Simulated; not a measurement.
**LiW2: relaxing a made-up structure**

It takes space group Fd-3m (No. 227, cubic). The conventional cell has a = 7.507 Å, b = 7.507 Å, c = 7.507 Å, α = 90.00°, β = 90.00°, γ = 90.00°. W has 6 W at 2.65 Å and 6 Li at 3.11 Å nearest. Nearest to Li lie 12 W at 3.11 Å and 4 Li at 3.25 Å. Farther neighbours are not listed.

```
method               : DFT, PBE, plane-wave PAW, files of the set soft_1, scalar-relativistic, no spin, cell and ions relaxed at zero pressure; PAW set soft_1 (and 1 further level or step)
program              : unnamed code
settings of one run  : cutoff 420 eV, 6×6×6 k-mesh, Fermi-Dirac occupations, smearing width 0.05 eV, PAW set soft 1
cost                 : 2 runs, 11 s in all on 4 threads of Arm Neoverse V1, shared host (the runs of this entry)
notes                : Bands cross the Fermi level, so it is a metal or semimetal at this level. Spin-orbit coupling is left out, which can matter for elements this heavy. The runs have no spin, and magnetism wasn’t tested.
space group, relaxed : Fd-3m
conventional cell    : a = 7.507, b = 7.507, c = 7.507 Å; α = 90.0°, β = 90.0°, γ = 90.0°
volume per atom      : 17.63 Å³ (guess 23.01)
```

LiW2 relaxes to Fd-3m with a = 7.507, b = 7.507 and c = 7.507 Å. The guessed volume was 30 % too large.

[Logs are printed without paths, hosts, clocks, repeated set-up lines and the standing remarks that a program may print on its own settings, such as how far it seeks lower states.]

[Hosts, paths, dates, database ids (printed as entryN), source tags and the programs' standing remarks are cut or masked in the printed files.]
